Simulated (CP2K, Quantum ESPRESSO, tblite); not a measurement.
# Running random packing of 58BN-42Si3N4 (mol %) (107 atoms) with CP2K

Wanted: CP2K inputs and outputs for random packing of 58BN-42Si3N4 (mol %) (107 atoms), checked against a plane-wave reference.

Main program and level: CP2K 2026.2; the method is named at each step.

## Step 1: Starting point

The cell holds 107 atoms: 15 B, 59 N and 33 Si. Its edges and angles: a = 10.916 Å, b = 10.916 Å, c = 10.916 Å, α = 90.0°, β = 90.0°, γ = 90.0°. 107 atoms (15 B, 59 N, 33 Si) packed at random in a cube at 2.44 g/cm³ and pushed apart as soft spheres, cations and anions kept from their own kind; a start for melting by ab initio MD, not an equilibrated structure. Then every atom was moved at random, 0.02 Å r.m.s. a Cartesian component.

The yardstick, on the same geometry:

* method: Kohn-Sham DFT, PBE, SSSP efficiency 1.3.0 pseudopotentials, plane waves (Quantum ESPRESSO 7.5); sssp-pbe-1.3.0-efficiency, cutoffs 60/480 Ry, Γ point
* r.m.s. force component: 1.738 eV/Å
* longest force: 6.087 eV/Å
* pressure: -21.29 GPa
* time: 11 min on 4 MPI ranks of Arm Neoverse V1, shared host
* CPU time: 43 min

## Step 2: PBE, DZVP-MOLOPT-SR, 600/50 Ry, diagonalisation

Method: Kohn-Sham DFT, PBE, GTH-PBE pseudopotentials, Gaussian and plane waves, DZVP-MOLOPT-SR-GTH, diagonalisation.

input.inp reads:

```
&GLOBAL
  PROJECT cell
  RUN_TYPE ENERGY_FORCE
  PRINT_LEVEL LOW
&END GLOBAL
&FORCE_EVAL
  METHOD QS
  STRESS_TENSOR ANALYTICAL
  &DFT
    BASIS_SET_FILE_NAME BASIS_MOLOPT
    POTENTIAL_FILE_NAME GTH_POTENTIALS
    &MGRID
      CUTOFF 600
      REL_CUTOFF 50
      NGRIDS 5
    &END MGRID
    &QS
      EPS_DEFAULT 1.0E-12
    &END QS
    &SCF
      SCF_GUESS ATOMIC
      EPS_SCF 5.0E-06
      MAX_SCF 200
      ADDED_MOS 14
      &DIAGONALIZATION
        ALGORITHM STANDARD
      &END DIAGONALIZATION
      &SMEAR ON
        METHOD FERMI_DIRAC
        ELECTRONIC_TEMPERATURE [K] 580
      &END SMEAR
      &MIXING
        METHOD BROYDEN_MIXING
        ALPHA 0.3
        NBROYDEN 12
      &END MIXING
      &PRINT
        &RESTART OFF
        &END RESTART
      &END PRINT
    &END SCF
    &XC
      &XC_FUNCTIONAL PBE
      &END XC_FUNCTIONAL
    &END XC
    &PRINT
      &MULLIKEN ON
      &END MULLIKEN
      &HIRSHFELD ON
        SHAPE_FUNCTION DENSITY
      &END HIRSHFELD
      &MO ON
        EIGENVALUES T
        OCCUPATION_NUMBERS T
        MO_INDEX_RANGE 225 248
        &EACH
          QS_SCF 0
        &END EACH
        ADD_LAST NUMERIC
      &END MO
    &END PRINT
  &END DFT
  &SUBSYS
    &CELL
      A 10.91630 0.00000 0.00000
      B 0.00000 10.91630 0.00000
      C 0.00000 0.00000 10.91630
    &END CELL
    &COORD
      B 9.71944 6.96940 4.54577
      B 2.69513 0.87789 8.44474
      B 1.93972 8.17980 5.98606
      B 0.34921 10.19037 4.08805
      B 8.38208 1.98535 7.85657
      B 7.69272 7.45420 8.51231
      B 7.89718 1.77270 0.33491
      B 5.47267 6.17098 10.83967
      B 6.16935 10.65442 2.71074
      B 5.90736 2.16667 4.32864
      B 5.06920 6.30067 2.45868
      B 1.32437 9.70175 8.02283
      B 8.96599 9.06118 1.62522
      B 3.80804 0.39975 5.61807
      B 1.82793 5.95037 0.88007
      N 3.64386 1.93710 9.42273
      N 8.39136 8.08581 4.46706
      N 0.95867 4.84716 1.53330
      N 6.17393 1.60622 1.64945
      N 8.37247 0.54330 7.47657
      N 5.21439 7.68049 9.68898
      N 8.79996 1.52981 9.80262
      N 0.39539 6.53810 8.57126
      N 1.74759 9.63091 4.53212
      N 8.33492 9.61933 9.82423
      N 8.65259 7.89576 6.89561
      N 5.94174 0.24169 9.20932
      N 4.07320 9.71878 9.17602
      N 1.77848 8.79155 0.81665
      N 10.46709 10.39788 5.40990
      N 0.88193 0.96304 3.99286
      N 4.99836 10.34309 5.96183
      N 9.25779 7.44142 9.47950
      N 0.59374 10.60628 1.85686
      N 6.63984 5.06778 0.69504
      N 3.00711 7.69545 8.40337
      N 9.61235 0.55062 3.14313
      N 2.39318 3.27598 7.48782
      N 10.30160 8.59844 0.83739
      N 5.93792 10.36983 0.67201
      N 8.31647 3.47117 8.41177
      N 1.23693 3.70390 3.60413
      N 0.10087 4.45975 9.86681
      N 3.41811 6.62860 0.68882
      N 5.47169 3.03484 10.78225
      N 0.37148 2.16623 9.11315
      N 1.83045 10.77788 6.69737
      N 1.32633 1.95052 1.72095
      N 4.45964 5.85845 3.72453
      N 7.18085 1.77575 5.62168
      N 2.66456 7.62907 3.68720
      N 6.86788 3.76110 3.95356
      N 3.98107 4.58517 5.78051
      N 0.02107 6.42653 6.19806
      N 6.23910 4.41684 7.89128
      N 6.99091 9.53495 7.02879
[... 47 atom lines left out ...]
      Si 9.81856 6.71287 1.33223
      Si 1.94234 5.00305 7.62864
      Si 6.42763 6.81592 4.79968
      Si 5.84677 8.33951 1.05801
    &END COORD
    &KIND B
      BASIS_SET DZVP-MOLOPT-SR-GTH-q3
      POTENTIAL GTH-PBE-q3
    &END KIND
    &KIND N
      BASIS_SET DZVP-MOLOPT-SR-GTH-q5
      POTENTIAL GTH-PBE-q5
    &END KIND
    &KIND Si
      BASIS_SET DZVP-MOLOPT-SR-GTH-q4
      POTENTIAL GTH-PBE-q4
    &END KIND
  &END SUBSYS
  &PRINT
    &FORCES ON
    &END FORCES
    &STRESS_TENSOR ON
    &END STRESS_TENSOR
  &END PRINT
&END FORCE_EVAL
```

Started as:

```console
> OMP_NUM_THREADS=1 mpirun -np 4 cp2k.psmp -i input.inp > output.txt
```

Numbers of over 12 decimals in the logs are rounded to 6 here.

The program printed:

```text
CP2K| version string:                                       CP2K version 2026.2
 CP2K| Input file name                                                 input.inp
 GLOBAL| Basis set file name                                        BASIS_MOLOPT
 GLOBAL| Potential file name                                      GTH_POTENTIALS
 GLOBAL| Run type                                                   ENERGY_FORCE
 GLOBAL| Total number of message passing processes                             4
 GLOBAL| Number of threads for this process                                    1
 TOTAL NUMBERS AND MAXIMUM NUMBERS
  Total number of            - Atomic kinds:                                   3
                             - Atoms:                                        107
                             - Shell sets:                                   107
                             - Shells:                                       535
                             - Primitive Cartesian functions:                487
                             - Cartesian basis functions:                   1498
                             - Spherical basis functions:                   1391
  Maximum angular momentum of- Orbital basis functions:                        2
                             - Local part of the GTH pseudopotential:          2
                             - Non-local part of the GTH pseudopotential:      2
 SCF PARAMETERS         Density guess:                                    ATOMIC
                        max_scf:                                             200
                        eps_scf:                                        5.00E-06
                        added MOs                                        14    0
                        Mixing method:                            BROYDEN_MIXING
                                                charge density mixing in g-space
                        Smear method:                                FERMI_DIRAC
                        Electronic temperature [K]:                        580.0
                        Electronic temperature [a.u.]:                  1.84E-03
                        Accuracy threshold:                             1.00E-10
 Extrapolation method: initial_guess
 Number of electrons:                                                        472
 Number of occupied orbitals:                                                236
 Number of molecular orbitals:                                               250
 Number of orbital functions:                                               1391
 Number of independent orbital functions:                                   1391
 SCF WAVEFUNCTION OPTIMIZATION
  Step     Update method      Convergence         Total energy    Change
 *** the last MO => Add more MOs for proper smearing.                   ***
     1 NoMix/Diag. 0.30E+00     1.43583077      -757.0043861125 -7.57E+02
 *** the last MO => Add more MOs for proper smearing.                   ***
     2 Broy./Diag. 0.30E+00     1.17600561      -710.7052793102  4.63E+01
 *** the last MO => Add more MOs for proper smearing.                   ***
     3 Broy./Diag. 0.30E+00     1.48089068      -766.7402336431 -5.60E+01
[...]
4 Broy./Diag. 0.30E+00     0.95074050      -757.9904072339  8.75E+00
[...]
*** the last MO => Add more MOs for proper smearing.                   ***
    36 Broy./Diag. 0.30E+00     0.00000556      -753.1290599404  4.60E-06
 *** the last MO => Add more MOs for proper smearing.                   ***
    37 Broy./Diag. 0.30E+00     0.00000307      -753.1290631182 -3.18E-06
  *** SCF run converged in    37 steps ***
  Electronic density on regular grids:       -472.0000000000        0.0000000000
  Core density on regular grids:              471.9999999995       -0.0000000005
  Total charge density on r-space grids:       -0.0000000005
  Total charge density g-space grids:          -0.0000000005
  Overlap energy of the core charge distribution:               4.99635e-07
  Self energy of the core charge distribution:              -1895.591846
  Core Hamiltonian energy:                                    504.792087
  Hartree energy:                                             834.188879
  Exchange-correlation energy:                               -196.499124
  Electronic entropic energy:                                  -0.019060
  Fermi energy:                                                 0.185109
  Total energy:                                              -753.129063
  Total energy (extrapolated to T->0):                       -753.119533
 MO| EIGENVALUES AND OCCUPATION NUMBERS
 MO|
 MO|  Index      Eigenvalue [a.u.]        Eigenvalue [eV]             Occupation
 MO|    225               0.171666               4.671260               1.998675
 MO|    226               0.172814               4.702503               1.997526
 MO|    227               0.174196               4.740114               1.994756
[...]
MO|    247               0.198990               5.414781               0.001044
 MO|    248               0.199704               5.434234               0.000708
 MO| Sum:                                                             472.000000
 MO| E(Fermi):            0.185109 a.u.          5.037060 eV
 !-----------------------------------------------------------------------------!
                     Mulliken Population Analysis
 #  Atom  Element  Kind  Atomic population                           Net charge
       1     B        1          2.865603                              0.134397
       2     B        1          2.801154                              0.198846
       3     B        1          2.896678                              0.103322
[...]
106     Si       3          3.794262                              0.205738
     107     Si       3          3.632568                              0.367432
 # Total charge                            472.000000                 -0.000000
 !-----------------------------------------------------------------------------!
 !-----------------------------------------------------------------------------!
                           Hirshfeld Charges
  #Atom  Element  Kind  Ref Charge     Population                    Net charge
      1       B      1       3.000          2.885                         0.115
      2       B      1       3.000          2.813                         0.187
      3       B      1       3.000          2.903                         0.097
[...]
106       Si     3       4.000          3.821                         0.179
    107       Si     3       4.000          3.764                         0.236
  Total Charge                                                           -0.000
 !-----------------------------------------------------------------------------!
 ENERGY| Total FORCE_EVAL ( QS ) energy [hartree]           -753.129074
 FORCES| Atomic forces [hartree/bohr]
 FORCES|   Atom     x               y               z               |f|
 FORCES|      1  1.03203768E-02  2.15169332E-02 -1.77301513E-02   2.97295620E-02
 FORCES|      2  3.52684947E-02  2.02918277E-02  5.85482544E-02   7.12988295E-02
 FORCES|      3 -6.37102634E-03  2.23680592E-02 -2.48479213E-02   3.40343832E-02
[...]
FORCES|    106  5.71064925E-02  6.32798028E-03 -8.00748602E-03   5.80113321E-02
 FORCES|    107  3.90008564E-04  2.53802605E-02  4.11362976E-02   4.83374049E-02
 FORCES| Sum    -8.45658288E-04  1.24142745E-04 -1.22911126E-04
 FORCES| Total atomic force                                       8.63514045E-04
 STRESS| Analytical stress tensor [bar]
 STRESS|                        x                   y                   z
 STRESS|      x       -1.76009474076E+05   1.72596277938E+04  -3.71801942614E+03
 STRESS|      y        1.72596277938E+04  -2.18703492170E+05   9.34396066605E+03
 STRESS|      z       -3.71801942614E+03   9.34396066605E+03  -2.22614785679E+05
 STRESS| 1/3 Trace                                            -2.05775917308E+05
```

Banners, paths, timers and routine set-up lines are dropped from the logs unmarked, and long logs keep their key lines alone; longer cuts are marked.

Numbers from this run, and their distance from the reference:

```
r.m.s. force component                  : 1.723 eV/Å
r.m.s. difference of force components   : 45.31 meV/Å
longest difference of force vectors     : 168.4 meV/Å
force difference over r.m.s. force      : 2.607 %
slope of forces against the reference's : 0.9908
correlation of force components         : 0.9997
pressure                                : -20.58 GPa
pressure difference                     : 0.7101 GPa
```

Length of the force difference by element (eV/Å):

```csv
element,atoms,mean,most
B,15,0.083,0.17
N,59,0.061,0.14
Si,33,0.080,0.15
```

Local excerpt of 13 atoms (numbers count through the whole input) about B4, which bears the longest force; x, y, z are measured from there.

```csv
atom,x,y,z,distance (Å),bonds,Hirshfeld charge (e),Fx,Fy,Fz (eV/Å)
B4,0.00,0.00,0.00,0.00,3,0.12,0.89,4.15,4.19
N30,-0.80,0.21,1.32,1.56,2,-0.23,-1.35,-2.53,-0.21
N24,1.40,-0.56,0.44,1.57,1,-0.17,-1.95,-1.77,-1.50
N31,0.53,1.69,-0.10,1.77,3,-0.18,-0.15,0.20,1.91
Si94,1.37,-0.83,-1.58,2.25,3,0.34,3.89,0.32,0.25
N34,0.24,0.42,-2.23,2.28,2,-0.18,-0.23,-0.11,0.69
N37,-1.65,1.28,-0.94,2.29,0,-0.13,-0.92,1.96,0.08
Si76,-0.64,-1.64,2.27,2.87,0,0.30,-0.89,-0.44,0.41
N47,1.48,0.59,2.61,3.06,1,-0.15,0.37,0.79,5.16
Si91,-1.94,1.51,1.87,3.09,2,0.33,-0.02,-1.33,0.00
Si77,-0.64,3.07,0.06,3.14,2,0.28,1.58,-0.10,-4.08
B3,1.59,-2.01,1.90,3.19,0,0.10,-0.33,1.15,-1.28
Si97,1.62,2.48,1.20,3.20,1,0.25,1.96,-0.98,-1.59
```

Forces lie 2.6 % from the reference's.

## Step 3: PBE, DZVP-MOLOPT-SR, 840/50 Ry, diagonalisation

Method: Kohn-Sham DFT, PBE, GTH-PBE pseudopotentials, Gaussian and plane waves, DZVP-MOLOPT-SR-GTH, diagonalisation.

Edit input.inp of step 2 so:

```diff
@@ -12,3 +12,3 @@
     &MGRID
-      CUTOFF 600
+      CUTOFF 840
       REL_CUTOFF 50
@@ -69,3 +69,28 @@
     &COORD
-[... 107 atom lines left out: the same atoms as in the first run ...]
+      SCALED
+      B 0.89036 0.63844 0.41642
+      B 0.24689 0.08042 0.77359
+      B 0.17769 0.74932 0.54836
+      B 0.03199 0.93350 0.37449
+      B 0.76785 0.18187 0.71971
+      B 0.70470 0.68285 0.77978
+      B 0.72343 0.16239 0.03068
+      B 0.50133 0.56530 0.99298
+      B 0.56515 0.97601 0.24832
+      B 0.54115 0.19848 0.39653
+      B 0.46437 0.57718 0.22523
+      B 0.12132 0.88874 0.73494
+      B 0.82134 0.83006 0.14888
+      B 0.34884 0.03662 0.51465
+      B 0.16745 0.54509 0.08062
+      N 0.33380 0.17745 0.86318
+      N 0.76870 0.74071 0.40921
+      N 0.08782 0.44403 0.14046
+      N 0.56557 0.14714 0.15110
+      N 0.76697 0.04977 0.68490
+[... 83 atom lines left out ...]
+      Si 0.89944 0.61494 0.12204
+      Si 0.17793 0.45831 0.69883
+      Si 0.58881 0.62438 0.43968
+      Si 0.53560 0.76395 0.09692
     &END COORD
```

The program printed:

```text
CP2K| version string:                                       CP2K version 2026.2
 CP2K| Input file name                                                 input.inp
 GLOBAL| Basis set file name                                        BASIS_MOLOPT
 GLOBAL| Potential file name                                      GTH_POTENTIALS
 GLOBAL| Run type                                                   ENERGY_FORCE
 GLOBAL| Total number of message passing processes                             4
 GLOBAL| Number of threads for this process                                    1
 TOTAL NUMBERS AND MAXIMUM NUMBERS
  Total number of            - Atomic kinds:                                   3
                             - Atoms:                                        107
[... lines left out ...]
                        Smear method:                                FERMI_DIRAC
[... lines left out ...]
 Number of electrons:                                                        472
[... lines left out ...]
  Step     Update method    Convergence         Total energy    Change
[... lines left out ...]
  *** SCF run converged in    37 steps ***
[... lines left out ...]
  Fermi energy:                                                 0.185109
  Total energy:                                              -753.129061
  Total energy (extrapolated to T->0):                       -753.119531
[... lines left out ...]
 MO| E(Fermi):            0.185109 a.u.          5.037063 eV
[... lines left out ...]
 !-----------------------------------------------------------------------------!
 !-----------------------------------------------------------------------------!
                           Hirshfeld Charges
  #Atom  Element  Kind  Ref Charge     Population                    Net charge
      1       B      1       3.000          2.885                         0.115
      2       B      1       3.000          2.813                         0.187
      3       B      1       3.000          2.903                         0.097
[...]
106       Si     3       4.000          3.821                         0.179
    107       Si     3       4.000          3.764                         0.236
  Total Charge                                                           -0.000
 !-----------------------------------------------------------------------------!
 ENERGY| Total FORCE_EVAL ( QS ) energy [hartree]           -753.129072
 FORCES| Atomic forces [hartree/bohr]
 FORCES|   Atom     x               y               z               |f|
 FORCES|      1  1.03208482E-02  2.15172866E-02 -1.77296668E-02   2.97296925E-02
 FORCES|      2  3.52694072E-02  2.02911155E-02  5.85499484E-02   7.13004692E-02
 FORCES|      3 -6.37255250E-03  2.23678126E-02 -2.48481687E-02   3.40346875E-02
[...]
FORCES|    106  5.71067886E-02  6.32814111E-03 -8.00780304E-03   5.80116849E-02
 FORCES|    107  3.90806912E-04  2.53803932E-02  4.11371835E-02   4.83382349E-02
 FORCES| Sum    -2.33258727E-05 -5.00575368E-05  1.01436854E-04
 FORCES| Total atomic force                                       1.15495838E-04
 STRESS| Analytical stress tensor [bar]
 STRESS|                        x                   y                   z
 STRESS|      x       -1.75999880168E+05   1.72587143776E+04  -3.71808448226E+03
 STRESS|      y        1.72587143776E+04  -2.18712174365E+05   9.34365213035E+03
 STRESS|      z       -3.71808448226E+03   9.34365213035E+03  -2.22612298701E+05
 STRESS| 1/3 Trace                                            -2.05774784411E+05
```

Numbers from this run, and their distance from the reference:

```yaml
r_m_s_force_component: 1.723 eV/Å
r_m_s_difference_of_force_components: 45.17 meV/Å
longest_difference_of_force_vectors: 168.4 meV/Å
force_difference_over_r_m_s_force: 2.599 %
slope_of_forces_against_the_reference_s: 0.991
correlation_of_force_components: 0.9997
pressure: -20.58 GPa
pressure_difference: 0.7102 GPa
energy_less_the_same_level_run_s: 0.0005 meV/atom
r_m_s_force_difference_from_the_same_level_run: 2.233 meV/Å
```

Against the first run (2.6 %), the force difference from the reference is 2.6 %: the change moves forces by 2.2 meV/Å r.m.s., so most of the difference comes from elsewhere.

(Continued in part 2 of 2.)

[Also dropped from logs without a mark: logging warnings of Python, and SIESTA's first energy breakdown and zero terms.]

[Logs are printed without paths, hosts, clocks, repeated set-up lines and the standing remarks that a program may print on its own settings, such as how far it seeks lower states.]

[Hosts, paths, dates, database ids (printed as entryN), source tags and the programs' standing remarks are cut or masked in the printed files.]
